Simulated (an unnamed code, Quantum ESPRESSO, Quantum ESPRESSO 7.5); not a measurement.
# 1T-PtSSe, 1 layer: biaxial strain by an ASE script

Aim: band edges, gap and stiffness of 1T-PtSSe, 1 layer under biaxial strain.

Main program and level: Quantum ESPRESSO 7.5; plane-wave DFT, PBE, GBRV ultrasoft pseudopotentials (geometry by the unnamed code with PAW datasets; geometry under PBE).

## Step 1: The starting structure

The cell holds 3 atoms: 1 Se, 1 Pt and 1 S. Its edges and angles: a = 3.660 Å, b = 3.660 Å, c = 17.122 Å, α = 90.0°, β = 90.0°, γ = 120.0°. It derives from PtSSe. Vacuum lies along c.

This sheet is a model structure: its symmetry is held, and its stability is not tested here.

## Step 2: Geometry from the unnamed code

A relaxation in the unnamed code fixes the structure of this slab for the runs on it.

The input, input.yaml:

```yaml
crystal:
  lattice:
    - [3.66, 0.0, 0.0]
    - [-1.83, 3.1696529779, 0.0]
    - [0.0, 0.0, 17.1224076469]
  atoms:
    - { symbol: Se, position: [0.6666666667, 0.3333333333, 0.4380225115] }
    - { symbol: Pt, position: [0.0, 0.0, 0.5097402559] }
    - { symbol: S, position: [0.3333333333, 0.6666666667, 0.5619774885] }
kpoints:
  mp_grid: { grid: [12, 12, 1] }
hamiltonian:
  xc: pbe
scf:
  occupations: { method: fermi_dirac, width: 0.05 }
  convergence: { dr2_threshold: 1.0e-08 }
efield:
  axis: 3
  dipole_correction: true
  ramp_position: 0.97
  ramp_width: 0.04
relax:
  f_tol: 0.01
  cell: { fix: [c, alpha, beta] }
output:
  write_potential: true
  write_density: true
  volumetric_format: npy
```

Launch:

```bash
dft run input.yaml --threads 2 --pin off --max-ram 4096MiB --backend cpu --events-out ev --progress --plain --runs-dir out
```

Numbers of over 12 decimals in the logs are rounded to 6 here.

Log:

```text
Warning: relax.cell: scf.convergence.dr2_threshold = 1e-8 eV is looser than the 3e-10 eV advised for a relaxation that steers and ends on the stress (1e-10 eV for each atom of the cell: 3). What an SCF threshold leaves in a stress goes as its square root, and in the free energy as the threshold itself, and one threshold admits the most on a small cell: [figures from the program's tests cut] Set scf.convergence.dr2_threshold to 3e-10 eV or tighter. The threshold is an SCF's pass mark: one that does not reach it within its budget of iterations ends unconverged, or closes short of it on a stop that the run arms, and scf.convergence.dr2_threshold's page says what that costs each kind of run
Engine: dft, aarch64-unknown-linux-gnu
Pseudopotentials: kind: paw
Pseudopotential: Se, paw, valence charge 16, recommended cutoff 420 eV (normal), Se.paw
Pseudopotential: Pt, paw, valence charge 18, recommended cutoff 420 eV (normal), Pt.paw
Pseudopotential: S, paw, valence charge 6, recommended cutoff 420 eV (normal), S.paw
Functional definition: PBE
  parameter kappa = 0.804
  parameter beta = 0.066725
  exchange = pbe_x(kappa = kappa, mu = beta*pi^2/3)
  correlation = pbe_c(beta = beta)
Crystal: 3 atoms, lattice volume = 198.636 Å³
Basis set: ecut = 420 eV, 3849 PW (Γ), exchange–correlation on 50×50×240 points (8 copies of the dense FFT grid, shifted against one another)
Bands: 24, of which v1, the nominal top of the filled ones, is band 20 counted from 1 (19 counted from 0)
Symmetry: 6 space group operations
Space group: P3m1 (ITA 156), of the structure as read, at distance tolerance 5.8e-5 Å
k-points: 19 of 144 (time reversal used)
Non-local potential: Se, projectors of the file, l = 0: 2, l = 1: 2, l = 2: 3, l = 3: 1
Non-local potential: Pt, projectors of the file, l = 0: 3, l = 1: 2, l = 2: 2, l = 3: 1
Non-local potential: S, projectors of the file, l = 0: 2, l = 1: 2, l = 2: 2
PAW form: soft (Blöchl's): semilocal exchange-correlation on the pseudo side does not see the compensation charge
PAW one-centre angular grid: Se, 590 points (default); XC on 64 Gauss nodes
PAW one-centre angular grid: Pt, 590 points (default); XC on 64 Gauss nodes
PAW one-centre angular grid: S, 110 points (default); XC on 64 Gauss nodes
Initial density: superposition of atomic densities (neutral atoms: chi_scale 0, normalization atom), corrected by the library's trained network
Initial wavefunctions: pseudopotential atomic-orbital guess
Functional: x = pbe(κ = 0.804, μ = 0.219515), c = pbe(β = 0.066725)
SCF iter   1: F=—  HF=-18894.610913 eV  |F-HF|=—  |Δ(HF+E_count)|=         —  Δρ=2.74e-3  dr2=2.49e-2  ethr=1.77e-3  p=-0.046 e·Å  D=-4.16e-2 V/Å  ΔV_dip=0.71 eV  dr2_dipole=1.72e-3  V_vac-E_F(+/−)=5.39/4.68 eV  ⟨swp⟩=8.1  Hψ=2477  notcnv=0
efield: sawtooth ramp at fractional position 0.9700 (set: `efield.ramp_position`, or a place that a band, a saddle search or an elastic batch's reference lends), width 0.0400; the density the first Hamiltonian is built on has a dipole p = -0.046 e·Å; the dipole correction subtracts the counter field D = -4.16e-2 V/Å, which shifts the + side's vacuum level by +0.71 eV against the − side's; the planar-averaged density in the ramp window peaks in size at 3.1e-5 e/Å³
preconditioner: auto → Resta (q_TF=auto, 2.089 Å⁻¹)  ε∞=2.6  [insulator: Δε(μ)=1.067 eV  Ē_g=9.689 eV  σ=0.050 eV  W_gap=1.00  n_scr=28 (ndim 8)  ℏωp=12.4 eV  f_vac=0.684  D(μ)=0.00/eV (n_scr^D=0)  ε∞_Penn≈2.6  vacuum switching on, ρ_ref=6.8e-3 e/Å³]
SCF iter   2: F=—  HF=-18894.607977 eV  |F-HF|=—  |Δ(HF+E_count)|=   2.94e-3  Δρ=1.49e-3  dr2=8.91e-3  ethr=6.22e-5  p=-0.058 e·Å  D=-5.26e-2 V/Å  ΔV_dip=0.90 eV  dr2_dipole=1.26e-3  V_vac-E_F(+/−)=5.40/4.50 eV  ⟨swp⟩=2.2  Hψ=909  notcnv=0
SCF iter   3: F=—  HF=-18894.607514 eV  |F-HF|=—  |Δ(HF+E_count)|=   4.63e-4  Δρ=8.50e-4  dr2=5.41e-3  ethr=2.23e-5  p=-0.048 e·Å  D=-4.38e-2 V/Å  ΔV_dip=0.75 eV  dr2_dipole=1.05e-3  V_vac-E_F(+/−)=5.32/4.57 eV  ⟨swp⟩=2.0  Hψ=683  notcnv=0
SCF iter   4: F=—  HF=-18894.606927 eV  |F-HF|=—  |Δ(HF+E_count)|=   5.87e-4  Δρ=2.57e-4  dr2=1.15e-4  ethr=1.35e-5  p=-0.053 e·Å  D=-4.83e-2 V/Å  ΔV_dip=0.83 eV  dr2_dipole=4.83e-6  V_vac-E_F(+/−)=5.33/4.51 eV  ⟨swp⟩=2.0  Hψ=586  notcnv=0
SCF iter   5: F=—  HF=-18894.606945 eV  |F-HF|=—  |Δ(HF+E_count)|=   1.77e-5  Δρ=1.18e-4  dr2=4.01e-5  ethr=2.86e-7  p=-0.052 e·Å  D=-4.78e-2 V/Å  ΔV_dip=0.82 eV  dr2_dipole=8.53e-7  V_vac-E_F(+/−)=5.33/4.51 eV  ⟨swp⟩=3.1  Hψ=986  notcnv=0
SCF iter   6: F=—  HF=-18894.606898 eV  |F-HF|=—  |Δ(HF+E_count)|=   4.70e-5  Δρ=3.90e-5  dr2=6.05e-6  ethr=1.00e-7  p=-0.053 e·Å  D=-4.79e-2 V/Å  ΔV_dip=0.82 eV  dr2_dipole=5.10e-8  V_vac-E_F(+/−)=5.32/4.50 eV  ⟨swp⟩=2.0  Hψ=624  notcnv=0
SCF iter   7: F=—  HF=-18894.606937 eV  |F-HF|=—  |Δ(HF+E_count)|=   3.95e-5  Δρ=1.85e-5  dr2=1.05e-6  ethr=1.51e-8  p=-0.053 e·Å  D=-4.79e-2 V/Å  ΔV_dip=0.82 eV  dr2_dipole=4.47e-10  V_vac-E_F(+/−)=5.32/4.50 eV  ⟨swp⟩=2.0  Hψ=633  notcnv=0
SCF iter   8: F=—  HF=-18894.606937 eV  |F-HF|=—  |Δ(HF+E_count)|=   2.25e-8  Δρ=5.38e-6  dr2=9.56e-8  ethr=2.63e-9  p=-0.053 e·Å  D=-4.79e-2 V/Å  ΔV_dip=0.82 eV  dr2_dipole=4.69e-11  V_vac-E_F(+/−)=5.32/4.50 eV  ⟨swp⟩=2.7  Hψ=667  notcnv=0
SCF iter   9: F=-18894.606937 eV  HF=-18894.606937 eV  |F-HF|=1.41e-9  |Δ(HF+E_count)|=   3.53e-8  Δρ=1.54e-6  dr2=8.47e-9  ethr=2.50e-11  p=-0.053 e·Å  D=-4.79e-2 V/Å  ΔV_dip=0.82 eV  dr2_dipole=1.64e-11  V_vac-E_F(+/−)=5.32/4.50 eV  ⟨swp⟩=8.4  Hψ=3420  notcnv=0
SCF 1 converged in 9 iterations: F = -18894.606937 eV  dr2 = 8.47e-9
  greatest PAW one-centre occupation: 1.000 electrons in one spin orbital (limit 2), on the Pt atom at site 1 (counted from 0), in its partial waves of l = 0
relax step   1: F+E_penalty+E_count = -18894.60693739 eV  Δ(F+E_penalty+E_count) = +0.000e0 eV  max|allowed force component| = 3.617e0 eV/Å  Δτ_max = 0.0000 Å  P = +5.018 GPa  Ω = 198.636 Å³  fix = [c, alpha, beta]  reactions: c +4.335 GPa  (9 SCF iters, accepted)
Crystal: 3 atoms, lattice volume = 201.383 Å³
Basis set: ecut = 420 eV, 3933 PW (Γ), exchange–correlation on 50×50×240 points (8 copies of the dense FFT grid, shifted against one another)
Initial density: handed on by an earlier stage of this run
Initial wavefunctions: those handed on with the density
iter 1 solved again at ethr=2.51e-4 eV; its pass at ethr=3.10e-3 eV (dr2=1.00e-1 eV) is discarded
[...]
SCF iter   7: F=—  HF=-18895.253366 eV  |F-HF|=—  |Δ(HF+E_count)|=   3.47e-5  Δρ=4.86e-6  dr2=6.90e-8  ethr=3.05e-9  p=-0.048 e·Å  D=-4.34e-2 V/Å  ΔV_dip=0.74 eV  dr2_dipole=1.15e-9  V_vac-E_F(+/−)=5.57/4.82 eV  ⟨swp⟩=2.0  Hψ=619  notcnv=0
SCF iter   8: F=-18895.253366 eV  HF=-18895.253366 eV  |F-HF|=2.94e-9  |Δ(HF+E_count)|=   4.79e-8  Δρ=1.04e-6  dr2=2.08e-9  ethr=2.50e-11  p=-0.047 e·Å  D=-4.33e-2 V/Å  ΔV_dip=0.74 eV  dr2_dipole=3.79e-11  V_vac-E_F(+/−)=5.56/4.82 eV  ⟨swp⟩=8.0  Hψ=3253  notcnv=0
SCF 3 converged in 8 iterations: F = -18895.253366 eV  dr2 = 2.08e-9
relax step   3: F+E_penalty+E_count = -18895.25336576 eV  Δ(F+E_penalty+E_count) = -1.709e-2 eV  max|allowed force component| = 6.942e-2 eV/Å  Δτ_max = 0.0514 Å  P = -0.019 GPa  Ω = 198.278 Å³  energy of the carried Pulay correction = +2.318e-5 eV  fix = [c, alpha, beta]  reactions: c -0.063 GPa  (8 SCF iters, accepted)
[...]
relax step   4: F+E_penalty+E_count = -18895.25361561 eV  Δ(F+E_penalty+E_count) = -2.498e-4 eV  max|allowed force component| = 2.406e-2 eV/Å  Δτ_max = 0.0048 Å  P = -0.002 GPa  Ω = 198.602 Å³  energy of the carried Pulay correction = +2.221e-6 eV  fix = [c, alpha, beta]  reactions: c -0.009 GPa  (6 SCF iters, accepted)
[...]
relax step   5: F+E_penalty+E_count = -18895.25363256 eV  Δ(F+E_penalty+E_count) = -1.695e-5 eV  max|allowed force component| = 3.640e-4 eV/Å  Δτ_max = 0.0014 Å  P = +0.001 GPa  Ω = 198.687 Å³  energy of the carried Pulay correction = -3.287e-6 eV  fix = [c, alpha, beta]  reactions: c +0.002 GPa  (6 SCF iters, accepted)
Initial wavefunctions: pseudopotential atomic-orbital guess (no wavefunctions were taken with the density)
iter 1 solved again at ethr=4.26e-7 eV; its pass at ethr=3.10e-3 eV (dr2=1.71e-4 eV) is discarded
SCF iter   1: F=—  HF=-18895.252969 eV  |F-HF|=—  |Δ(HF+E_count)|=         —  Δρ=4.44e-5  dr2=8.96e-8  ethr=4.26e-7  p=-0.048 e·Å  D=-4.33e-2 V/Å  ΔV_dip=0.74 eV  dr2_dipole=2.68e-9  V_vac-E_F(+/−)=5.57/4.83 eV  ⟨swp⟩=4.2  Hψ=3755  notcnv=0
efield: sawtooth ramp at fractional position 0.9700 (set: `efield.ramp_position`, or a place that a band, a saddle search or an elastic batch's reference lends), width 0.0400; the density the first Hamiltonian is built on has a dipole p = -0.048 e·Å; the dipole correction subtracts the counter field D = -4.33e-2 V/Å, which shifts the + side's vacuum level by +0.74 eV against the − side's; the planar-averaged density in the ramp window peaks in size at 1.0e-5 e/Å³
eigensolver tolerance schedule: the retry pair's looser diagonalisation over-reported the residual by 1903.30 of it (diagonalisation noise at 0.35 of the residual, at the tolerance the schedule requests for it); recorded, not acted on — ethr = c·dr2/N_el stays at c = 1.0e-1
preconditioner: auto → Resta (q_TF=auto, 2.089 Å⁻¹)  ε∞=2.9  [insulator: Δε(μ)=1.522 eV  Ē_g=8.914 eV  σ=0.050 eV  W_gap=1.00  n_scr=28 (ndim 8)  ℏωp=12.4 eV  f_vac=0.663  D(μ)=0.00/eV (n_scr^D=0)  ε∞_Penn≈2.9  vacuum switching on, ρ_ref=5.8e-3 e/Å³]
SCF iter   2: F=—  HF=-18895.253420 eV  |F-HF|=—  |Δ(HF+E_count)|=   4.51e-4  Δρ=2.22e-5  dr2=2.44e-8  ethr=2.24e-10  p=-0.048 e·Å  D=-4.33e-2 V/Å  ΔV_dip=0.74 eV  dr2_dipole=1.26e-9  V_vac-E_F(+/−)=5.57/4.83 eV  ⟨swp⟩=3.4  Hψ=1102  notcnv=0
SCF iter   3: F=—  HF=-18895.253618 eV  |F-HF|=—  |Δ(HF+E_count)|=   1.98e-4  Δρ=4.40e-6  dr2=3.75e-8  ethr=2.50e-11  p=-0.048 e·Å  D=-4.33e-2 V/Å  ΔV_dip=0.74 eV  dr2_dipole=7.71e-9  V_vac-E_F(+/−)=5.57/4.83 eV  ⟨swp⟩=15.8  Hψ=3714  notcnv=0
SCF iter   4: F=-18895.253637 eV  HF=-18895.253633 eV  |F-HF|=3.47e-6  |Δ(HF+E_count)|=   1.54e-5  Δρ=1.52e-6  dr2=6.28e-9  ethr=2.50e-11  p=-0.048 e·Å  D=-4.33e-2 V/Å  ΔV_dip=0.74 eV  dr2_dipole=1.47e-9  V_vac-E_F(+/−)=5.57/4.83 eV  ⟨swp⟩=9.6  Hψ=3283  notcnv=0
SCF 6 converged in 4 iterations: F = -18895.253637 eV  dr2 = 6.28e-9
relax step   6: F+E_penalty+E_count = -18895.25363693 eV  Δ(F+E_penalty+E_count) = -4.374e-6 eV  max|allowed force component| = 3.663e-4 eV/Å  Δτ_max = 0.0000 Å  P = -0.000 GPa  Ω = 198.687 Å³  fix = [c, alpha, beta]  reactions: c +0.001 GPa  stress off target by 6.82e-4 GPa on what of the cell is left free  SCF on the basis re-selected at this cell (its energy is not comparable with the rows above)  (4 SCF iters)
basis re-selected at this cell: Δ(F+E_penalty+E_count) = -4.374e-6 eV, ΔP = -0.001 GPa vs the last step (what re-selecting the basis moved, of the pressure what is left beyond the Pulay correction that the steps carried, after the strain that the cell walked since its last selection, with what the two solves' SCF thresholds leave and, on support functions, any second-order correction that the steps lacked; it is no m [...]
WARN: The input density's exchange-correlation potential varies sharply where the density is thin. Do not read a vacuum level from v_tot or v_xc, or from such a field of the output density. On a cell that repeats whose density bears no net charge and no dipole along the vacuum's axis use v_es (v_loc + v_h of the components); under efield.dipole_correction with no amplitude use v_es + v_field, which holds any external [...]
SCF converged after 4 iterations
Free energy (F): -18895.253637 eV
Harris-Foulkes:  -18895.253633 eV  (|F-HF|=3.47e-6)
Internal energy: -18895.253637 eV  (E = F + TS)
E sigma→0 (E₀):  -18895.253637 eV
Entropy (-TS):   -0.000000 eV (-0.000 meV/atom)
Fermi energy:    -0.179736 eV
Dipole field:    D = -0.043366 V/Å  (p = -0.047616 e·Å, saw-weighted, corrected)
Work function:   Φ+ = 5.5698 eV   Φ− = 4.8273 eV
Levels:          The Fermi level and band energies are counted from a zero that moves with the ramp; work functions are not
--- Per-component energies (eV) ---
  E_band       = -1128.713659
  E_kinetic    = 860.338921
  E_local      = -26959.640136  (includes V_loc(G=0)·N_el)
  E_nonlocal   = -367.936814
  E_hartree    = 12950.540743
  E_xc         = -462.255927
  E_vxc        = -487.305782  (∫ρ·V_xc dr)
  E_paw        = -11965.657978  (= ΣΔE_a)
  E_vpaw       = -75.112538  (= ΣTr[D̂ρ^β])
  E_aug_tail   = -0.000381  (compensation charges beyond the density's cutoff)
  E_efield     = 0.001032  (sawtooth field / dipole correction)
  E_vefield    = -0.142184  (∫n·V_field dr)
  E_ewald      = 7049.356903
  E_smearing   = -0.000000  (= −TS)
  E_closure    = -0.000000  (closes the sum)
  Σ components = -18895.253637   (vs F -18895.253637, Δ=0.00e0)
--- Forces (eV/Å), atoms counted from 1 ---
  atom   1  Se     0.00000000    -0.00000000    -0.00017710
  atom   2  Pt     0.00000000     0.00000000    -0.00018254
  atom   3  S      0.00000000     0.00000000     0.00036961
  max |Σ_I F_I| component: 9.97e-6 eV/Å
--- Stress (GPa, compression-positive) ---
       -0.000682       0.000000       0.000000
        0.000000      -0.000682       0.000000
        0.000000       0.000000       0.000521
  P = ⅓ Tr σ = -0.0003 GPa (-0.003 kbar)
--- Band table (eV; the first three rows and the last of 19) ---
  k-point 0: bands = [... 16 lower, -2.1219, -1.5260, -1.1331, -1.1331, 2.0626, 2.0626, 3.7736, 4.6868]
  k-point 1: bands = [... 16 lower, -2.3583, -1.5176, -1.1135, -1.0323, 1.6073, 1.9490, 3.9793, 4.9026]
  k-point 2: bands = [... 16 lower, -2.8268, -1.3700, -1.1458, -0.9796, 0.8238, 1.7397, 4.4399, 5.2615]
  k-point 18: bands = [... 16 lower, -3.5905, -3.0808, -1.9804, -1.7169, 0.7068, 1.1793, 5.3962, 7.4207]
--- Relaxed structure (5 steps of the walk, 5 accepted, 1 SCFs on fresh bases) ---
  F+E_penalty+E_count = -18895.25363693 eV   max|allowed force component| = 3.663e-4 eV/Å   (the final SCF, on the basis selected at the relaxed cell)
  cell:  # Å, volume = 198.6867 Å³
    - [3.660468, 0, 0]
    - [-1.830234, 3.170058, 0]
    - [0, 0, 17.1224076469]
  atoms:
    - { symbol: Se, position: [0.666667, 0.333333, 0.427782] }
    - { symbol: Pt, position: [-3.0535877184764005e-18, 0, 0.505789] }
    - { symbol: S, position: [0.333333, 0.666667, 0.576169] }
```

Wall time 19 s (2 threads of Arm Neoverse V2, shared host); peak memory 0.45 GiB; 37 s of CPU time.

The steps of the relaxation:

| step | energy less that of the first step (eV) | largest force component (eV/Å) | pressure (GPa) | volume (Å³) |
| --- | --- | --- | --- | --- |
| 1 | 0.0000 | 3.6167 | 5.02 | 198.64 |
| 2 | -0.6293 | 0.5334 | 0.24 | 201.38 |
| 3 | -0.6464 | 0.0694 | -0.02 | 198.28 |
| 4 | -0.6467 | 0.0241 | 0.00 | 198.60 |
| 5 | -0.6467 | 0.0004 | 0.00 | 198.69 |
| 6* | -0.6467 | 0.0004 | 0.00 | 198.69 |

Relaxation steps marked * repeat the geometry before them on a plane-wave basis chosen anew for their cell, so energy and pressure can jump there.

| cell as run | before | after | change |
| --- | --- | --- | --- |
| a (Å) | 3.660 | 3.660 | +0.0 % |
| b (Å) | 3.660 | 3.660 | +0.0 % |

The atoms that moved most (Å, along periodic axes as changes of fractional coordinates times the final cell, across vacuum about the mean position):

| atom | dx | dy | dz | length |
| --- | --- | --- | --- | --- |
| S3 | 0.000 | 0.000 | 0.243 | 0.243 |
| Se1 | 0.000 | 0.000 | -0.175 | 0.175 |
| Pt2 | 0.000 | 0.000 | -0.068 | 0.068 |

Final coordinates:

```xyz
3
Lattice="3.6605 0.0000 0.0000 -1.8302 3.1701 0.0000 0.0000 0.0000 17.1224" Properties=species:S:1:pos:R:3
Se    1.8302    1.0567    7.3247
Pt    0.0000    0.0000    8.6603
S     0.0000    2.1134    9.8654
```

Numbers from this step:

```
free energy                                                      : -18895.2536 eV
Fermi energy                                                     : -0.1797 eV
gap by band count                                                : 1.522 eV
symmetry operations                                              : 6
dipole along the normal                                          : -0.04762 e·Å
vacuum level at the upper face over a Fermi level inside the gap : 5.570 eV
vacuum level at the lower face over a Fermi level inside the gap : 4.827 eV
```

(Part 1 of 2 ends here.)

[Logs are printed without paths, hosts, clocks, repeated set-up lines and the standing remarks that a program may print on its own settings, such as how far it seeks lower states.]

[Hosts, paths, dates, database ids (printed as entryN), source tags and the programs' standing remarks are cut or masked in the printed files.]

[Maps of the electrostatic potential energy from the unnamed code leave out the sawtooth potential of an applied field or a dipole correction, so their vacuum need not be flat; planar profiles and work functions include it.]
